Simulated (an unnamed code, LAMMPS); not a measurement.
# A frame of liquid ZrO2 from 3073 K (126 atoms): geometry optimisation, part 3 of 3

Wanted: the relaxed structure of a frame of liquid ZrO2 from 3073 K (126 atoms) and its electronic structure.

unnamed code; Kohn-Sham DFT, PBE, PAW (set soft_2), plane waves.

The cell: 84 O and 42 Zr. The network of bonds at the start is that of the classical potential that made the cell. Sampling is at Γ alone, for a cell whose shortest periodic width is 12 Å.

So far, density (g/cm³): step 5 (local order after relaxation) 4.64.

## Step 6: Single point at the relaxed geometry

One more single point at the end of the walk gives the fuller output and checks the residual forces.

input.yaml reads:

```yaml
crystal:
  lattice:
    - [12.28163, 0.0, 0.0]
    - [0.0, 12.28163, 0.0]
    - [0.0, 0.0, 12.28163]
  atoms:
    - { symbol: O, position: [0.02553, 0.48536, 0.80196] }
    - { symbol: O, position: [0.72577, 0.49404, 0.95853] }
    - { symbol: O, position: [0.40111, 0.375, 0.64832] }
    - { symbol: O, position: [0.838, 0.72767, 0.53594] }
    - { symbol: O, position: [0.81173, 0.7149, 0.06548] }
    - { symbol: O, position: [0.50011, 0.29515, 0.47116] }
    - { symbol: O, position: [0.62463, 0.91311, 0.02542] }
    - { symbol: O, position: [0.27533, 0.19686, 0.51872] }
    - { symbol: O, position: [0.36956, 0.22215, 0.80952] }
    - { symbol: O, position: [0.1213, 0.31494, 0.16521] }
    - { symbol: O, position: [0.62215, 0.26994, 0.99887] }
    - { symbol: O, position: [0.20803, 0.97662, 0.41247] }
    - { symbol: O, position: [0.42959, 0.68231, 0.6439] }
    - { symbol: O, position: [0.60931, 0.49701, 0.6266] }
    - { symbol: O, position: [0.96213, 0.86177, 0.43965] }
    - { symbol: O, position: [0.25002, 0.14144, 0.25054] }
    - { symbol: O, position: [0.3275, 0.85148, 0.57332] }
    - { symbol: O, position: [0.56377, 0.4737, 0.12126] }
    - { symbol: O, position: [0.05196, 0.21825, 0.3534] }
    - { symbol: O, position: [0.92182, 0.32409, 0.9536] }
    - { symbol: O, position: [0.81763, 0.08342, 0.64291] }
    - { symbol: O, position: [0.29738, 0.95123, 0.08584] }
    - { symbol: O, position: [0.28265, 0.03969, 0.69201] }
    - { symbol: O, position: [0.79111, 0.61374, 0.73394] }
    - { symbol: O, position: [0.49706, 0.02215, 0.59529] }
    - { symbol: O, position: [0.09711, 0.37189, 0.49305] }
    - { symbol: O, position: [0.82956, 0.30042, 0.39523] }
    - { symbol: O, position: [0.03837, 0.13261, 0.57573] }
    - { symbol: O, position: [0.07302, 0.69182, 0.27808] }
    - { symbol: O, position: [0.68769, 0.24613, 0.5577] }
    - { symbol: O, position: [0.83182, 0.6043, 0.25355] }
    - { symbol: O, position: [0.39881, 0.67456, 0.20583] }
    [... 88 atom lines left out ...]
    - { symbol: Zr, position: [0.83176, 0.47102, 0.36047] }
    - { symbol: Zr, position: [0.73962, 0.77642, 0.67292] }
    - { symbol: Zr, position: [0.14388, 0.92018, 0.04135] }
    - { symbol: Zr, position: [0.65782, 0.2793, 0.39961] }
    - { symbol: Zr, position: [0.08813, 0.14067, 0.21169] }
    - { symbol: Zr, position: [0.93025, 0.11654, 0.98955] }
kpoints:
  mp_grid: { grid: [1, 1, 1] }
hamiltonian:
  xc: pbe
scf:
  occupations: { method: gaussian, width: 0.025 }
output:
  forces: true
  stress: true
  populations: true
  dos:
    method: { smearing: { sigma: 0.15 } }
    de: 0.1
    projected: { site_lists: { O: [O], Zr: [Zr] } }
  eigenvalues: true
  write_density: true
  write_potential: true
  volumetric_format: npy
```

Command:

```sh
$ dft run input.yaml --threads 4 --pin off --max-ram 8192MiB --backend cpu --events-out ev --progress --plain --runs-dir out
```

Numbers of over 12 decimals in the logs are rounded to 6 here.

What it wrote:

```text
[...]
Crystal: 126 atoms, lattice volume = 1852.542 Å³
Basis set: ecut = 420 eV, 36257 PW (Γ), exchange–correlation on 180×180×180 points (8 copies of the dense FFT grid, shifted against one another)
Bands: 630, of which v1, the nominal top of the filled ones, is band 504 counted from 1 (503 counted from 0)
Symmetry: 1 space group operations
[...]
k-points: 1
[...]
SCF iter   1: F=—  HF=-223583.384575 eV  |F-HF|=—  |Δ(HF+E_count)|=         —  Δρ=3.96e-3  dr2=2.91e-1  ethr=1.77e-3  ⟨swp⟩=5.0  Hψ=2363  notcnv=0  defer=63
[...]
SCF iter  10: F=-223583.375383 eV  HF=-223583.375383 eV  |F-HF|=7.57e-10  |Δ(HF+E_count)|=   1.99e-7  Δρ=1.64e-6  dr2=5.95e-8  ethr=9.92e-12  ⟨swp⟩=16.0  Hψ=4665  notcnv=0
SCF 1 converged in 10 iterations: F = -223583.375383 eV  dr2 = 5.95e-8
[...]
WARN: The input density's exchange-correlation potential varies sharply where the density is thin. Do not read a vacuum level from v_tot or v_xc, or from such a field of the output density. On a cell that repeats whose density bears no net charge and no dipole along the vacuum's axis use v_es (v_loc + v_h of the components); [...]
SCF converged after 10 iterations
Free energy (F): -223583.375383 eV
[...]
Internal energy: -223583.375383 eV  (E = F + TS)
E sigma→0 (E₀):  -223583.375383 eV
Fermi energy:    9.010849 eV
[...]
--- Forces (eV/Å), atoms counted from 1 ---
  atom   1  O      0.00553399     0.00378764     0.00126467
  atom   2  O     -0.01254137     0.01485504     0.01619584
  atom   3  O     -0.00834611     0.00652880    -0.00089888
  atom   4  O     -0.00092004    -0.00250067    -0.00170677
  atom   5  O     -0.00689029     0.01703253     0.00634031
  atom   6  O     -0.00221808    -0.00206068     0.01112097
  atom   7  O     -0.00656583     0.00125323    -0.00800648
  atom   8  O     -0.01000135     0.00255618     0.01443474
  atom   9  O     -0.01049252    -0.00323519     0.00836969
  atom  10  O      0.00432231    -0.00010412     0.01022787
  atom  11  O      0.01167164     0.01163551     0.01228694
  atom  12  O     -0.00558372     0.01017344    -0.00035028
  atom  13  O      0.00016104     0.00796859    -0.02108547
  atom  14  O      0.00571681     0.00018688     0.00306224
[...]
atom 125  Zr     0.01179992    -0.00558247    -0.00261305
  atom 126  Zr     0.00053188    -0.00100556    -0.01497979
  max |Σ_I F_I| component: 3.84e-5 eV/Å
--- Stress (GPa, compression-positive) ---
       -4.533234      -0.310206      -0.189633
       -0.310206      -6.205112      -0.835550
       -0.189633      -0.835550      -3.276426
  P = ⅓ Tr σ = -4.6716 GPa (-46.716 kbar)
--- Band table (eV) ---
[...]
--- Löwdin populations: 126 sites ---
  site symbol       q [e]
     0      O      6.6278
     1      O      6.6841
     2      O      6.6475
[...]
125     Zr     10.5746
  spilling = 0.004489 (of n_electrons = 1008.000000)
```

The job ended after 2 min (4 threads of Arm Neoverse N1, shared host; peak memory 3.1 GiB).

The program notes that the exchange-correlation potential is rough where the density is thin.

The run gave:

```
free energy                                      : -223583.3754 eV
free energy per atom                             : -1774.4712 eV/atom
SCF cycles                                       : 10
pressure                                         : -4.672 GPa
r.m.s. force component                           : 0.01109 eV/Å
longest force                                    : 0.04641 eV/Å
Fermi energy                                     : 9.011 eV
gap (highest filled to lowest empty level) : 3.467 eV
spilling of the projection                       : 0.004489
```

Löwdin charges by element and coordination (they lack the spilled electrons, 0.036 e an atom on average):

```
element  coordination  atoms  mean charge (e)  spread   least    most
      O           all     84           -0.680  0.0312  -0.762  -0.601
      O             2      9           -0.652  0.0396  -0.728  -0.601
      O             3     68           -0.680  0.0262  -0.752  -0.607
      O             4      7           -0.716  0.0261  -0.762  -0.686
     Zr           all     42             1.47  0.0286    1.40    1.53
     Zr             5      7             1.48  0.0124    1.46    1.50
     Zr             6     30             1.46  0.0299    1.40    1.53
     Zr             7      5             1.48  0.0281    1.45    1.52
```

Density of states as counts of states in windows of 1 eV (from the Fermi level), total and the larger projections:

```
from (eV)  to (eV)  total    O p  Zr d
      -14       -7    0.0    0.0   0.0
       -7       -6   16.2   11.0   4.3
       -6       -5  116.4   81.4  29.8
       -5       -4  117.5   90.0  22.0
       -4       -3  123.7  105.6  13.0
       -3       -2  117.4  107.9   6.5
       -2       -1   12.7   11.9   0.5
       -1        1    0.0    0.0   0.0
        1        2   15.1    1.5  12.7
        2        3   96.0   10.7  79.2
        3        4  103.4   15.6  78.8
```

Between -26 and -14 eV lie 168 more states.

The stored curve holds about 672 of the 1008 electrons; the rest, give or take the few that broadening carries across the Fermi level, lie in deeper levels below its range.

The levels nearest the highest filled one (over half full), pooled over k-points and spins:

```
level less the highest filled one (eV)  occupation
                                -0.307           2
                                -0.258           2
                                -0.181           2
                               -0.0847           2
                               -0.0411           2
                                     0           2
                                  3.47           0
                                  3.51           0
                                  3.53           0
                                  3.55           0
                                  3.60           0
                                  3.66           0
```

Valence density in the ac plane at fractional y = 0.370, with atoms of O and Zr within 0.2 Å of it. It is the smooth field of the valence electrons, not physical close to the nuclei.

Values in e/Å³, 13 rows by 16 columns, each cell a mean:
```
0.1 0.5 4.3 2.1 0.2 0.9 3.0 0.5 0.1 0.1 0.1 0.9 1.7 0.5 1.2 0.9
0.8 1.1 1.0 0.4 0.1 1.3 2.1 0.4 0.5 0.4 0.1 1.1 2.1 0.4 0.3 0.3
1.5 1.8 0.6 0.6 0.2 2.1 3.2 0.9 3.4 2.5 0.2 0.7 2.3 0.5 0.1 0.2
0.4 0.3 2.6 4.4 0.4 0.4 1.1 0.4 0.7 0.7 0.1 0.5 1.5 0.3 0.3 0.9
0.4 0.1 0.4 1.0 0.9 1.2 5.1 1.4 1.7 2.4 0.3 0.0 0.0 0.1 0.5 1.6
0.2 0.7 0.4 2.2 3.7 1.2 0.6 0.3 0.5 0.6 0.1 0.0 0.0 0.1 0.2 0.2
0.7 4.9 1.9 0.7 1.5 0.4 0.1 0.2 0.3 0.1 0.1 0.1 0.1 0.1 0.2 0.3
0.2 0.9 0.8 0.6 4.2 2.0 0.1 0.1 0.2 0.1 0.3 0.2 0.3 0.5 0.2 0.1
0.4 2.3 3.5 1.1 1.5 0.8 0.1 0.0 0.1 0.1 0.2 0.1 0.2 0.3 0.2 0.4
0.4 0.9 1.7 0.3 0.1 0.3 0.2 0.1 0.1 0.1 0.0 0.1 0.2 0.2 0.1 0.5
0.5 0.6 0.8 0.3 0.3 1.3 0.9 0.3 0.4 0.1 0.0 0.2 1.4 1.0 1.1 2.0
0.8 0.3 0.5 1.8 2.3 0.5 0.3 1.0 1.9 0.4 0.1 0.1 0.4 0.4 2.1 3.4
0.1 0.1 0.5 1.2 1.3 1.1 3.3 0.8 0.3 0.1 0.1 0.1 0.1 0.1 0.4 0.5
```
Columns run along a (12.3 Å), rows up along c (12.3 Å). Atoms in or near the plane, at fractional coordinates: O at (0.40, 0.65), O at (0.10, 0.49), O at (0.16, 0.95), O at (0.29, 0.40), O at (0.19, 0.72), O at (0.39, 0.99), Zr at (0.95, 0.13), Zr at (0.14, 0.32), Zr at (0.26, 0.56), Zr at (0.38, 0.82).

Electrostatic potential energy in the ac plane at fractional y = 0.370, with atoms of O and Zr within 0.2 Å of it. With pseudopotentials it is smooth inside the atoms' cores, unlike the true potential.

Values in eV, 13 rows by 16 columns, each cell a mean:
```
 10   8 -29 -10  10   2 -17   7  12  13   9 -13 -27   0  -2   4
-11 -14   0   9   7 -16 -28   0   8  10   8 -15 -29   0  10   7
-24 -28   2   7   6 -30 -44  -7 -22 -12  11   4 -14   8  11   5
  6   6 -14 -29   8   4  -4   6   0  -1   8   9  -3  11  11   3
 11  13   8  -5  -8  -3 -35  -5 -25 -37   0  12  13  12   9  -6
  9   6   5 -31 -50 -13   6  10  -2  -7   7  12  13  12   9   5
  2 -33  -9  -5 -17   2  12  13  11  10   9  11  12  12   7   0
  8  -3  -5   3 -28  -7  12  13  13   8   3   6   9   7   9   8
  6 -32 -49 -12  -3   5  10  11  13  10   7   7   7   6  10  11
  7 -10 -22   0  11  11  11  12  12  13  12  12  11  11  10   8
 -1   6   4   5   5  -3   4   3  -2   8  12  13  -4   1 -14 -28
-10   9   5 -26 -34   1   7 -14 -30   0  11  13  10   5 -30 -47
  7  12   6 -13 -18  -3 -20   0   0   8  12   9   7   8   4   0
```
Columns run along a (12.3 Å; values clipped at the 3rd and 97th percentile), rows up along c (12.3 Å). Atoms in or near the plane, at fractional coordinates: O at (0.40, 0.65), O at (0.10, 0.49), O at (0.16, 0.95), O at (0.29, 0.40), O at (0.19, 0.72), O at (0.39, 0.99), Zr at (0.95, 0.13), Zr at (0.14, 0.32), Zr at (0.26, 0.56), Zr at (0.38, 0.82).

Mean Löwdin charges: O -0.68, Zr +1.47 e (they miss 0.45 % of the electrons, so they add up to more than the cell's charge). The largest share in the top eV of filled states is O p (94 % of the projected weight), and in the lowest eV of empty states Zr d (85 % of the projected weight).

Local excerpt of 10 atoms (numbers count through the whole input) about Zr126, picked at random; x, y, z are measured from there.

```
 atom      x      y      z  distance (Å)  bonds  Löwdin charge (e)
Zr126   0.00   0.00   0.00          0.00      6               1.43
  O33  -0.57  -1.88   0.43          2.02      2              -0.68
  O37   0.12   1.03   1.78          2.06      3              -0.69
  O53   1.94  -0.49   0.63          2.09      3              -0.69
  O64  -1.90   0.48  -0.78          2.11      3              -0.71
  O78   0.79   0.23  -1.99          2.15      3              -0.75
  O20  -0.10   2.55  -0.44          2.59      4              -0.73
  O61  -2.62  -0.76   1.96          3.36      3              -0.67
Zr125   1.94   0.30   2.73          3.36      6               1.46
 Zr85  -2.11   2.62  -0.95          3.49      5               1.48
```

The column of bonds counts only the pairs O-Zr within 2.82 Å; other neighbours, such as metal atoms beside each other in a compound, aren't counted, and periodic images can show an atom twice.

## Step 7: Another try, on a changed input

A doubtful change is made on purpose, to see how the program answers.

This step: Kohn-Sham DFT, PBE, PAW (set soft_2), localised support functions (medium) (unnamed code).

input.yaml reads:

```yaml
crystal:
  lattice:
    - [12.28163, 0.0, 0.0]
    - [0.0, 12.28163, 0.0]
    - [0.0, 0.0, 12.28163]
  atoms:
    [... the 126 atom lines of step 3 ...]
kpoints:
  mp_grid: { grid: [1, 1, 1] }
hamiltonian:
  xc: pbe
scf:
  occupations: { method: gaussian, width: 0.025 }
  eigensolver: { kind: { support_functions: { accuracy: medium, radius: 2.0 } } }
  max_iter: 75
output:
  forces: true
```

What it wrote:

```text
Warning: scf.eigensolver.kind.support_functions: disabling space-group detection — the functions' gradient is summed over unrotated k-points, so no spatial operation reduces the k-mesh or symmetrises the density; time reversal is kept, so that k and −k are solved as one point where they differ and the mesh holds both, and exact exchange and, on two spinor components, a DFT+U term hold to it where the run has them: [...]
Warning: basis.ecutwfc = 464 eV, auto-derived: no grid that the accuracy of the support functions lays serves the files at the lower one that their records recommend; a deck with other species or settings can derive another value
settings of this run that can trade accuracy for cost: scf.eigensolver.kind.support_functions [...]
Engine: dft, aarch64-unknown-linux-gnu
Pseudopotentials: kind: paw
Pseudopotential: O, paw, valence charge 6, recommended cutoff 420 eV (normal), O.paw
Pseudopotential: Zr, paw, valence charge 12, recommended cutoff 420 eV (normal), Zr.paw
[... 5 lines on functional and potentials left out ...]
Error: SCF: the radius of support functions is under 3.56 Å, the least for these sites at the functions' level (scf.eigensolver.kind.support_functions.accuracy). Use scf.eigensolver.kind: auto, or type scf.eigensolver.kind.support_functions.radius at least as long, [...]
```

Wall time 4.4 s (4 threads); peak memory 0.36 GiB.

The program refuses radii under 3.56 Å for these atoms at this level.

## Step 8: What came out

| Item | Value |
| --- | --- |
| energy change in the relaxation | -270.6 meV/atom |
| r.m.s. displacement | 0.486 Å |
| largest displacement | 0.997 Å |
| free energy per atom | -1774.4712 eV/atom |
| pressure | -4.672 GPa |
| r.m.s. force component | 0.01109 eV/Å |
| gap (highest filled to lowest empty level) | 3.467 eV |
| wall time of the 3 DFT runs | 23 min |

**Reading.** Relaxation lowers the energy by 271 meV/atom and moves atoms by 0.49 Å r.m.s.; the r.m.s. force component goes from 1.5 to 0.011 eV/Å, the pressure goes from -6.8 to -4.7 GPa, and the gap from 1.26 to 3.47 eV. By the final cutoffs 17 of 255 bonded pairs parted and 12 joined. First to last step the energy falls by 34.098 eV; the largest move, 1.00 Å, is that of Zr103, with 1 other atom within 2 % of it. The O-Zr bonds go from 2.217 Å (spread 0.209) to 2.156 Å (spread 0.123), and their number from 255 to 250. With the cutoffs above, 81 % of O atoms have 3 and 71 % of Zr atoms have 6 bonded neighbours. Between filled and empty levels lie 3.47 eV (at Γ alone); a semilocal functional tends to put such gaps too low. In a disordered cell it changes from sample to sample and from frame to frame.

Caveats: The starting topology of bonds comes from the classical model; in DFT 17 of its 255 bonded pairs passed out of the cutoffs and 12 came within them. The pressure of -4.7 GPa means that a free cell would contract at this level.

[Logs are printed without paths, hosts, clocks, repeated set-up lines and the standing remarks that a program may print on its own settings, such as how far it seeks lower states.]

[Hosts, paths, dates, database ids (printed as entryN), source tags and the programs' standing remarks are cut or masked in the printed files.]
